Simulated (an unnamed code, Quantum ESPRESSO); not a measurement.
# BH3 (Pm-3m): phonons by linear response, part 2 of 4

How does BH3 (Pm-3m) vibrate, and is this structure a minimum?

Quantum ESPRESSO 7.5; DFT LDA, scalar-relativistic, plane waves, GBRV ultrasoft pseudopotentials.

So far. Step 2 (A probe with smearing): No gap opens on this mesh, so smearing is kept; the start stands at -24 GPa. Step 4 (Self-consistent run for the response): The cell stands at -0.19 GPa, close enough for phonons. The relaxed cell has a = 2.786 Å (conventional setting).

The structure was built from a prototype and need not be the compound's stable phase.

## 5. Phonons on a q mesh

Linear response treats each wavevector in the unit cell, with no supercell; the 4×4×4 mesh fixes the range of the force constants to be had.

Contents of ph.in:

```
phonons
&INPUTPH
  prefix       = 'x'
  outdir       = './tmp'
  fildyn       = 'x.dyn'
  tr2_ph       = 1.0d-18
  alpha_mix(1) = 0.4
  nmix_ph      = 8
  ldisp        = .true.
  nq1          = 4
  nq2          = 4
  nq3          = 4
/
```

The run is started by

```bash
$ OMP_NUM_THREADS=1 mpirun -n 4 ph.x -nk 4 -in ph.in > ph.out
```

The program printed:

```text
[banners, grids, parts of the stress and lines that vanish by symmetry left out]
[banner, memory and clock lines left out]
Program PHONON v.7.5

[...]
Exchange-correlation= PZ
                           (   1   1   0   0   0   0   0)
[...]
(  10 q-points):
[...]
kinetic-energy cut-off    =      40.0000  Ry
     charge density cut-off    =     240.0000  Ry
     convergence threshold     =      1.0E-18
[...]
Exchange-correlation= PZ
                           (   1   1   0   0   0   0   0)
[...]
q = (   0.0000000   0.0000000   0.0000000 )
     49 Sym.Ops. (with q -> -q+G )
     G cutoff =  168.5192  (   9093 G-vectors)     FFT grid: ( 25, 25, 25)
     G cutoff =  112.3462  (   4945 G-vectors)  smooth grid: ( 24, 24, 24)
     number of k points=    84  Marzari-Vanderbilt smearing, width (Ry)=  0.0200
[...]
Mode symmetry, O_h (m-3m)  point group:
[...]
Representation #   1 modes #   1   2   3
[...]
End of self-consistent calculation
     Convergence has been achieved
     Representation #   2 modes #   4   5   6
[...]
End of self-consistent calculation
     Convergence has been achieved
     Representation #   3 modes #   7   8   9
[...]
End of self-consistent calculation
     Convergence has been achieved
     Representation #   4 modes #  10  11  12
[...]
End of self-consistent calculation
     Convergence has been achieved
[...]
q = (    0.000000000   0.000000000   0.000000000 )
[...]
freq (    1) =      -0.376193 [THz] =     -12.548442 [cm-1]
     freq (    2) =      -0.376193 [THz] =     -12.548442 [cm-1]
     freq (    3) =      -0.376193 [THz] =     -12.548442 [cm-1]
     freq (    4) =      11.643312 [THz] =     388.379074 [cm-1]
     freq (    5) =      11.643312 [THz] =     388.379074 [cm-1]
     freq (    6) =      11.643312 [THz] =     388.379074 [cm-1]
     freq (    7) =      18.632241 [THz] =     621.504657 [cm-1]
     freq (    8) =      18.632241 [THz] =     621.504657 [cm-1]
     freq (    9) =      18.632241 [THz] =     621.504657 [cm-1]
     freq (   10) =      48.442029 [THz] =    1615.852156 [cm-1]
     freq (   11) =      48.442029 [THz] =    1615.852156 [cm-1]
     freq (   12) =      48.442029 [THz] =    1615.852156 [cm-1]
[...]
Mode symmetry, O_h (m-3m)  point group:
     freq (   1-   3) =        -12.5  [cm-1]   --> T_1u G_15  G_4- I
     freq (   4-   6) =        388.4  [cm-1]   --> T_1u G_15  G_4- I
     freq (   7-   9) =        621.5  [cm-1]   --> T_2u G_25  G_5-
     freq (  10-  12) =       1615.9  [cm-1]   --> T_1u G_15  G_4- I
[...]
Mode symmetry, C_4v (4mm)  point group:
[...]
Representation #   1 mode #   1
[...]
Convergence has been achieved
     Representation #   2 mode #   2
[...]
Convergence has been achieved
     Representation #   3 mode #   3
[...]
Convergence has been achieved
     Representation #   4 mode #   4
[...]
Convergence has been achieved
     Representation #   5 modes #   5   6
[...]
Convergence has been achieved
     Representation #   6 modes #   7   8
[...]
Convergence has been achieved
     Representation #   7 modes #   9  10
[...]
Convergence has been achieved
     Representation #   8 modes #  11  12
[...]
Convergence has been achieved
[...]
q = (    0.000000000   0.000000000   0.250000000 )
[...]
freq (    1) =       4.805882 [THz] =     160.306962 [cm-1]
     freq (    2) =       4.805882 [THz] =     160.306962 [cm-1]
[...]
Mode symmetry, C_4v (4mm)  point group:
     freq (   1-   2) =        160.3  [cm-1]   --> E    G_5 D_5
     freq (   3-   3) =        430.2  [cm-1]   --> A_1  G_1 D_1
     freq (   4-   5) =        484.0  [cm-1]   --> E    G_5 D_5
     freq (   6-   6) =        615.9  [cm-1]   --> B_1  G_3 D_2
     freq (   7-   7) =        654.8  [cm-1]   --> A_1  G_1 D_1
     freq (   8-   9) =        712.8  [cm-1]   --> E    G_5 D_5
     freq (  10-  11) =       1597.9  [cm-1]   --> E    G_5 D_5
     freq (  12-  12) =       1659.3  [cm-1]   --> A_1  G_1 D_1
[...]
Mode symmetry, D_4h(4/mmm) point group:
[...]
Convergence has been achieved
[...]
Convergence has been achieved
[...]
q = (    0.000000000   0.000000000  -0.500000000 )
[...]
Mode symmetry, D_4h(4/mmm) point group:
     freq (   1-   2) =        206.4  [cm-1]   --> E_u  X_5' M_5'
     freq (   3-   4) =        493.7  [cm-1]   --> E_u  X_5' M_5'
     freq (   5-   5) =        618.9  [cm-1]   --> A_2u X_4' M_4'
     freq (   6-   6) =        699.3  [cm-1]   --> B_2u X_3' M_3'
     freq (   7-   8) =        842.8  [cm-1]   --> E_g  X_5  M_5
     freq (   9-   9) =        857.3  [cm-1]   --> A_2u X_4' M_4'
     freq (  10-  11) =       1578.7  [cm-1]   --> E_u  X_5' M_5'
     freq (  12-  12) =       1679.0  [cm-1]   --> A_1g X_1  M_1
[...]
Mode symmetry, C_2v (mm2)  point group:
[...]
q = (    0.000000000   0.250000000   0.250000000 )
[...]
Mode symmetry, C_2v (mm2)  point group:
     freq (   1-   1) =        196.0  [cm-1]   --> B_1  D_3  S_3
     freq (   2-   2) =        228.0  [cm-1]   --> B_2  D_4  S_4
     freq (   3-   3) =        419.5  [cm-1]   --> B_2  D_4  S_4
     freq (   4-   4) =        486.5  [cm-1]   --> A_1  D_1  S_1
     freq (   5-   5) =        573.2  [cm-1]   --> B_2  D_4  S_4
     freq (   6-   6) =        649.4  [cm-1]   --> B_1  D_3  S_3
     freq (   7-   7) =        698.7  [cm-1]   --> A_1  D_1  S_1
     freq (   8-   8) =        735.8  [cm-1]   --> A_2  D_2  S_2
     freq (   9-   9) =        924.8  [cm-1]   --> A_1  D_1  S_1
     freq (  10-  10) =       1412.6  [cm-1]   --> B_2  D_4  S_4
     freq (  11-  11) =       1579.1  [cm-1]   --> B_1  D_3  S_3
     freq (  12-  12) =       1802.3  [cm-1]   --> A_1  D_1  S_1
[...]
Mode symmetry, C_2v (mm2)  point group:
[...]
q = (    0.000000000   0.250000000  -0.500000000 )
[...]
Mode symmetry, C_2v (mm2)  point group:
     freq (   1-   1) =        224.0  [cm-1]   --> B_1  D_3  S_3
     freq (   2-   2) =        458.7  [cm-1]   --> A_1  D_1  S_1
     freq (   3-   3) =        513.4  [cm-1]   --> B_2  D_4  S_4
     freq (   4-   4) =        579.5  [cm-1]   --> A_1  D_1  S_1
     freq (   5-   5) =        647.5  [cm-1]   --> B_2  D_4  S_4
     freq (   6-   6) =        690.9  [cm-1]   --> B_1  D_3  S_3
     freq (   7-   7) =        816.3  [cm-1]   --> B_2  D_4  S_4
     freq (   8-   8) =        844.4  [cm-1]   --> A_2  D_2  S_2
     freq (   9-   9) =       1009.8  [cm-1]   --> B_2  D_4  S_4
     freq (  10-  10) =       1315.8  [cm-1]   --> A_1  D_1  S_1
     freq (  11-  11) =       1559.7  [cm-1]   --> B_1  D_3  S_3
     freq (  12-  12) =       1871.7  [cm-1]   --> A_1  D_1  S_1
[...]
Mode symmetry, D_4h(4/mmm) point group:
[...]
q = (    0.000000000  -0.500000000  -0.500000000 )
[...]
Mode symmetry, D_4h(4/mmm) point group:
     freq (   1-   1) =        245.0  [cm-1]   --> A_2u X_4' M_4'
     freq (   2-   2) =        389.0  [cm-1]   --> A_2g X_4  M_4
     freq (   3-   4) =        644.2  [cm-1]   --> E_u  X_5' M_5'
     freq (   5-   6) =        811.9  [cm-1]   --> E_u  X_5' M_5'
     freq (   7-   8) =        849.0  [cm-1]   --> E_g  X_5  M_5
     freq (   9-   9) =       1101.0  [cm-1]   --> B_2g X_3  M_3
     freq (  10-  10) =       1158.7  [cm-1]   --> B_1g X_2  M_2
     freq (  11-  11) =       1541.9  [cm-1]   --> A_2u X_4' M_4'
     freq (  12-  12) =       1984.4  [cm-1]   --> A_1g X_1  M_1
[...]
Mode symmetry, C_3v (3m)   point group:
[...]
Convergence has been achieved
[...]
Convergence has been achieved
[...]
q = (    0.250000000   0.250000000   0.250000000 )
[...]
freq (    8) =      27.524523 [THz] =     918.119269 [cm-1]
     freq (    9) =      28.541594 [THz] =     952.045107 [cm-1]
     freq (   10) =      40.530435 [THz] =    1351.949779 [cm-1]
     freq (   11) =      40.530435 [THz] =    1351.949779 [cm-1]
     freq (   12) =      57.625265 [THz] =    1922.171945 [cm-1]
[...]
Mode symmetry, C_3v (3m)   point group:
     freq (   1-   2) =       -135.4  [cm-1]   --> E    L_3
     freq (   3-   4) =        431.7  [cm-1]   --> E    L_3
     freq (   5-   5) =        521.0  [cm-1]   --> A_2  L_2
     freq (   6-   6) =        552.6  [cm-1]   --> A_1  L_1
     freq (   7-   8) =        918.1  [cm-1]   --> E    L_3
     freq (   9-   9) =        952.0  [cm-1]   --> A_1  L_1
     freq (  10-  11) =       1351.9  [cm-1]   --> E    L_3
     freq (  12-  12) =       1922.2  [cm-1]   --> A_1  L_1
[...]
Mode symmetry, C_2v (mm2)  point group:
[...]
Convergence has been achieved
[...]
Convergence has been achieved
[...]
Convergence has been achieved
[...]
Convergence has been achieved
[...]
q = (    0.250000000   0.250000000  -0.500000000 )
[...]
freq (    1) =     -10.516147 [THz] =    -350.780895 [cm-1]
[...]
Mode symmetry, C_2v (mm2)  point group:
     freq (   1-   1) =       -350.8  [cm-1]   --> B_1  D_3  S_3
     freq (   2-   2) =        446.2  [cm-1]   --> B_1  D_3  S_3
     freq (   3-   3) =        492.7  [cm-1]   --> A_1  D_1  S_1
     freq (   4-   4) =        499.3  [cm-1]   --> A_2  D_2  S_2
     freq (   5-   5) =        521.6  [cm-1]   --> B_2  D_4  S_4
     freq (   6-   6) =        772.4  [cm-1]   --> B_2  D_4  S_4
     freq (   7-   7) =        917.0  [cm-1]   --> A_1  D_1  S_1
     freq (   8-   8) =        989.1  [cm-1]   --> A_2  D_2  S_2
     freq (   9-   9) =       1014.6  [cm-1]   --> B_2  D_4  S_4
     freq (  10-  10) =       1244.3  [cm-1]   --> A_1  D_1  S_1
     freq (  11-  11) =       1251.7  [cm-1]   --> B_1  D_3  S_3
     freq (  12-  12) =       1986.8  [cm-1]   --> A_1  D_1  S_1
[...]
Mode symmetry, C_4v (4mm)  point group:
[...]
Representation #   6 mode #   6
[...]
Representation #   9 modes #  11  12
[...]
q = (    0.250000000  -0.500000000  -0.500000000 )
[...]
Mode symmetry, C_4v (4mm)  point group:
     freq (   1-   1) =        237.5  [cm-1]   --> A_1  G_1 D_1
     freq (   2-   2) =        398.5  [cm-1]   --> A_2  G_2 D_1'
     freq (   3-   4) =        501.4  [cm-1]   --> E    G_5 D_5
     freq (   5-   6) =        778.5  [cm-1]   --> E    G_5 D_5
     freq (   7-   8) =        996.5  [cm-1]   --> E    G_5 D_5
     freq (   9-   9) =       1065.6  [cm-1]   --> B_2  G_4 D_2'
     freq (  10-  10) =       1157.7  [cm-1]   --> A_1  G_1 D_1
     freq (  11-  11) =       1254.9  [cm-1]   --> B_1  G_3 D_2
     freq (  12-  12) =       2069.2  [cm-1]   --> A_1  G_1 D_1
[...]
Mode symmetry, O_h (m-3m)  point group:
[...]
Representation #   1 mode #   1
[...]
Representation #   2 modes #   2   3
[...]
Representation #   3 modes #   4   5   6
[...]
Representation #   4 modes #   7   8   9
[...]
End of self-consistent calculation
     Convergence has been achieved
     Representation #   5 modes #  10  11  12
[...]
End of self-consistent calculation
     Convergence has been achieved
[...]
q = (   -0.500000000  -0.500000000  -0.500000000 )
[...]
freq (   11) =      39.575437 [THz] =    1320.094483 [cm-1]
     freq (   12) =      64.331019 [THz] =    2145.851814 [cm-1]
[...]
Mode symmetry, O_h (m-3m)  point group:
     freq (   1-   3) =        410.3  [cm-1]   --> T_1g G_15' G_4+
     freq (   4-   6) =        785.2  [cm-1]   --> T_1u G_15  G_4-
     freq (   7-   9) =       1034.2  [cm-1]   --> T_2g G_25' G_5+
     freq (  10-  11) =       1320.1  [cm-1]   --> E_g  G_12  G_3+
     freq (  12-  12) =       2145.9  [cm-1]   --> A_1g G_1   G_1+


[key lines of the parts left out:]
the Fermi energy is     3.4011 ev
```

Read from the output:

```yaml
largest_acoustic_frequency_at_the_zone_centre_before_the_sum_rule: -12.55 cm⁻¹
highest_optical_zone_centre_mode_no_lo_to_term: 1616 cm⁻¹
lowest_optical_zone_centre_mode: 388.4 cm⁻¹
lowest_mode_on_the_q_mesh_acoustic_ones_at_the_zone_centre_apart: -350.8 cm⁻¹
```

Frequencies (cm⁻¹) at each irreducible wavevector; negative means imaginary. Frequencies by wavevector:

| q (fractions) | star | mode 1 | mode 2 | mode 3 | mode 4 | mode 10 | mode 11 | mode 12 |
| --- | --- | --- | --- | --- | --- | --- | --- | --- |
| 0 0 0 | 1 | -12.55 | -12.55 | -12.55 | 388.4 | 1616 | 1616 | 1616 |
| 0 0 0.25 | 6 | 160.3 | 160.3 | 430.2 | 484 | 1598 | 1598 | 1659 |
| 0 0 -0.5 | 3 | 206.4 | 206.4 | 493.7 | 493.7 | 1579 | 1579 | 1679 |
| 0 0.25 0.25 | 12 | 196 | 228 | 419.5 | 486.5 | 1413 | 1579 | 1802 |
| 0 0.25 -0.5 | 12 | 223.9 | 458.7 | 513.4 | 579.5 | 1316 | 1560 | 1872 |
| 0 -0.5 -0.5 | 3 | 245 | 389.1 | 644.2 | 644.2 | 1159 | 1542 | 1984 |
| 0.25 0.25 0.25 | 8 | -135.4 | -135.4 | 431.7 | 431.7 | 1352 | 1352 | 1922 |
| 0.25 0.25 -0.5 | 12 | -350.8 | 446.2 | 492.7 | 499.3 | 1244 | 1252 | 1987 |
| 0.25 -0.5 -0.5 | 6 | 237.5 | 398.6 | 501.4 | 501.4 | 1158 | 1255 | 2069 |
| -0.5 -0.5 -0.5 | 1 | 410.3 | 410.3 | 410.3 | 785.2 | 1320 | 1320 | 2146 |

The acoustic modes at Γ come out as far as 12.6 cm⁻¹ from zero, where they should vanish, a sizeable error of basis and grid.

## 6. Fourier transform to real space

The dynamical matrices of the mesh are Fourier-transformed to force constants in real space.

Contents of q2r.in:

```
&INPUT
  fildyn = 'x.dyn'
  zasr   = 'simple'
  flfrc  = 'x.fc'
/
```

The run is started by

```bash
$ q2r.x < q2r.in > q2r.out
```

The program printed:

```text
[banners, grids, parts of the stress and lines that vanish by symmetry left out]
[banner, memory and clock lines left out]
Program Q2R v.7.5

  reading grid info from file x.dyn0

  reading force constants from file x.dyn1
  Dielectric Tensor not found
  nqs=            1
 q=   0.00000000  0.00000000  0.00000000
  reading force constants from file x.dyn2
  nqs=            6
 q=   0.00000000  0.00000000  0.25000000
[...]
reading force constants from file x.dyn9
  nqs=            6
[...]
q=  -0.50000000 -0.25000000  0.50000000
  reading force constants from file x.dyn10
  nqs=            1
 q=  -0.50000000 -0.50000000 -0.50000000

      q-space grid ok, #points =   64

      fft-check success (sum of imaginary terms < 10^-12)
```

## 7. Dispersion

From the force constants any wavevector is cheap; points of the mesh come back as solved, but for the sum rule and, in polar crystals, the LO-TO term at Γ; the rest is interpolation.

Contents of matdyn.in:

```
&INPUT
  asr              = 'simple'
  flfrc            = 'x.fc'
  flfrq            = 'x.freq'
  flvec            = 'x.modes'
  q_in_band_form   = .true.
  q_in_cryst_coord = .true.
/
8
  0.0000000   0.0000000   0.0000000  12  ! GAMMA
  0.0000000   0.5000000   0.0000000  12  ! X
  0.5000000   0.5000000   0.0000000  12  ! M
  0.0000000   0.0000000   0.0000000  12  ! GAMMA
  0.5000000   0.5000000   0.5000000  12  ! R
  0.0000000   0.5000000   0.0000000   1  ! X
  0.5000000   0.5000000   0.5000000  12  ! R
  0.5000000   0.5000000   0.0000000   1  ! M
```

The run is started by

```bash
$ matdyn.x -in matdyn.in > matdyn.out
```

The program printed:

```text
[banner, memory and clock lines left out]
Program MATDYN v.7.5

 mass for atomic type   1 not given; uses mass from file x.fc
 mass for atomic type   2 not given; uses mass from file x.fc
     Message from routine matdyn:
     Z* not found in file x.fc, TO-LO splitting at q=0 will be absent!
     Message from routine matdyn:
     Z* not found in file x.fc, TO-LO splitting at q=0 will be absent!

Note: The following floating-point exceptions are signalling: IEEE_UNDERFLOW_FLAG
```

This step gave:

* lowest frequency on the path: -350.6 cm⁻¹

Matdyn.x, sum rule simple. The phonon branches at the labelled points (cm⁻¹):

| point | branch 1 | branch 2 | branch 3 | branch 4 | branch 9 | branch 10 | branch 11 | branch 12 |
| --- | --- | --- | --- | --- | --- | --- | --- | --- |
| Γ | 0 | 0 | 0 | 388 | 622 | 1616 | 1616 | 1616 |
| halfway | 161 | 161 | 430 | 484 | 713 | 1598 | 1598 | 1659 |
| X | 207 | 207 | 494 | 494 | 857 | 1579 | 1579 | 1679 |
| halfway | 224 | 459 | 514 | 580 | 1010 | 1316 | 1560 | 1872 |
| M | 245 | 389 | 644 | 644 | 1101 | 1159 | 1542 | 1984 |
| halfway | 196 | 228 | 420 | 487 | 925 | 1413 | 1579 | 1802 |
| Γ | 0 | 0 | 0 | 388 | 622 | 1616 | 1616 | 1616 |
| halfway | -135 | -135 | 432 | 432 | 952 | 1352 | 1352 | 1922 |
| R | 410 | 410 | 410 | 785 | 1034 | 1320 | 1320 | 2146 |
| halfway | -351 | 446 | 493 | 499 | 1015 | 1244 | 1252 | 1987 |
| X | 207 | 207 | 494 | 494 | 857 | 1579 | 1579 | 1679 |
| jump to R | 410 | 410 | 410 | 785 | 1034 | 1320 | 1320 | 2146 |
| halfway | 238 | 399 | 502 | 502 | 1066 | 1158 | 1255 | 2069 |
| M | 245 | 389 | 644 | 644 | 1101 | 1159 | 1542 | 1984 |

Lowest modes at the softest wavevector of the mesh; phase exp(i q.(R + tau)). The modes at q = (0.500, -0.250, 0.250) (shares of kinetic energy by element, %) (negative means imaginary):

| mode | frequency (cm⁻¹) | B % | H % |
| --- | --- | --- | --- |
| 1 | -350.8 | 37 | 63 |
| 2 | 446.2 | 59 | 41 |
| 3 | 492.7 | 98 | 2 |
| 4 | 499.3 | 0 | 100 |
| 5 | 521.6 | 26 | 74 |
| 6 | 772.4 | 73 | 27 |

Force constants by pair (phonopy on the run's constants); pairs near half the supercell's span include their periodic images. Pair force constants, by row:

| atom | neighbour | distance (Å) | third of the trace (eV/Å²) | along the pair's line (eV/Å²) |
| --- | --- | --- | --- | --- |
| B1 | itself | 0 | 10.14 | – |
| B1 | H | 1.393 | -0.3187 | -0.6062 |
| B1 | B | 2.786 | -1.566 | -4.529 |
| B1 | H | 3.115 | -0.013 | 0.4022 |
| B1 | B | 3.94 | 0.1157 | -0.501 |
| B1 | H | 4.179 | -0.1883 | -0.542 |
| B1 | H | 4.179 | 5.00e-4 | -0.0053 |
| B1 | B | 4.826 | -0.0223 | 0.0092 |
| B1 | H | 5.023 | 0.075 | 0.2571 |
| H2 | itself | 0 | 4.361 | – |
| H2 | B | 1.393 | -0.3187 | -0.6062 |
| H2 | H | 1.97 | -0.4161 | -1.5 |
| H2 | H | 2.786 | -0.2364 | -0.4212 |
| H2 | H | 2.786 | 0.0483 | -0.0072 |
| H2 | B | 3.115 | -0.013 | 0.4022 |
| H2 | H | 3.412 | 0.004 | -0.0126 |
| H2 | H | 3.94 | -0.0271 | -0.1978 |
| H2 | H | 3.94 | -0.0144 | -0.0197 |
| H3 | itself | 0 | 4.361 | – |
| H3 | B | 1.393 | -0.3187 | -0.6062 |
| H3 | H | 1.97 | -0.4161 | -1.5 |
| H3 | H | 2.786 | -0.2364 | -0.4212 |
| H3 | H | 2.786 | 0.0483 | -0.0072 |
| H3 | B | 3.115 | -0.013 | 0.4022 |
| H3 | H | 3.412 | 0.004 | -0.0126 |
| H3 | H | 3.94 | -0.0144 | -0.0197 |
| H3 | H | 3.94 | -0.0271 | -0.1978 |
| H4 | itself | 0 | 4.361 | – |
| H4 | B | 1.393 | -0.3187 | -0.6062 |
| H4 | H | 1.97 | -0.4161 | -1.5 |

Mode patterns, pair constants, displacements and means over the zone were worked out by phonopy from the force constants of q2r.x.

The path dips to 351i cm⁻¹.

## 8. Sums over the zone

Sums over the zone need many more wavevectors than were solved, so the interpolation is sampled on a dense mesh.

Contents of matdyn.in:

```
&INPUT
  asr    = 'simple'
  flfrc  = 'x.fc'
  dos    = .true.
  fldos  = 'x.dos'
  nk1    = 16
  nk2    = 16
  nk3    = 16
  deltaE = 1.0
/
```

The run is started by

```bash
$ matdyn.x -in matdyn.in > matdyn.out
```

The program printed:

```text
[banner, memory and clock lines left out]
Program MATDYN v.7.5

 mass for atomic type   1 not given; uses mass from file x.fc
 mass for atomic type   2 not given; uses mass from file x.fc
     Message from routine matdyn:
     Z* not found in file x.fc, TO-LO splitting at q=0 will be absent!

Note: The following floating-point exceptions are signalling: IEEE_UNDERFLOW_FLAG
```

Read from the output:

| Property | Result |
| --- | --- |
| share of modes beyond 3i cm⁻¹ on the dense interpolated mesh | 0.0142 |

The phonon density of states has structure finer than the step of the table below, so its rows give means over 100 cm⁻¹, whole bins alone (the curve runs from -351 to 2145 cm⁻¹). Peaks (cm⁻¹: height): total 225.4: 0.0146, 433.4: 0.0164, 561.4: 0.0162, 769.4: 0.0125, 1249.4: 0.00963, 1553.4: 0.00674, 1969.4: 0.00349; B 225.4: 0.0132, 529.4: 0.00536, 769.4: 0.00518; H 433.4: 0.0122, 561.4: 0.011, 849.4: 0.00969, 1025.4: 0.00997, 1249.4: 0.00922, 1553.4: 0.00671, 1969.4: 0.00347.

Tetrahedra. Phonon density of states against wavenumber; means over each step; values in 1/cm⁻¹/cell:

| wavenumber (cm⁻¹) | total | B | H |
| --- | --- | --- | --- |
| -300 | 2.6e-4 | 1.0e-4 | 1.6e-4 |
| -200 | 6.0e-4 | 2.4e-4 | 3.5e-4 |
| -100 | 5.6e-4 | 2.6e-4 | 3.0e-4 |
| 0 | 6.2e-4 | 3.3e-4 | 2.9e-4 |
| 100 | 0.00124 | 8.3e-4 | 4.1e-4 |
| 200 | 0.00805 | 0.00686 | 0.00119 |
| 300 | 0.00413 | 0.00253 | 0.00159 |
| 400 | 0.0109 | 0.00365 | 0.00720 |
| 500 | 0.0139 | 0.00489 | 0.00897 |
| 600 | 0.0130 | 0.00472 | 0.00825 |
| 700 | 0.00807 | 0.00296 | 0.00511 |
| 800 | 0.0100 | 0.00213 | 0.00792 |
| 900 | 0.00853 | 1.0e-4 | 0.00843 |
| 1000 | 0.00868 | 2.0e-5 | 0.00866 |
| 1100 | 0.00155 | 0 | 0.00155 |
| 1200 | 0.00319 | 1.5e-4 | 0.00303 |
| 1300 | 0.00514 | 1.2e-4 | 0.00502 |
| 1400 | 0.00377 | 1.4e-5 | 0.00376 |
| 1500 | 0.00492 | 9.9e-6 | 0.00491 |
| 1600 | 0.00305 | 1.3e-5 | 0.00304 |
| 1700 | 0.00119 | 1.1e-5 | 0.00118 |
| 1800 | 0.00226 | 2.5e-5 | 0.00224 |
| 1900 | 0.00299 | 2.8e-5 | 0.00296 |
| 2000 | 0.00286 | 1.3e-5 | 0.00285 |

(Continued in part 3 of 4.)

[Host names and launcher messages were left out of these logs when they were recorded.]

[Logs are printed without paths, hosts, clocks, repeated set-up lines and the standing remarks that a program may print on its own settings, such as how far it seeks lower states.]

[Hosts, paths, dates, database ids (printed as entryN), source tags and the programs' standing remarks are cut or masked in the printed files.]
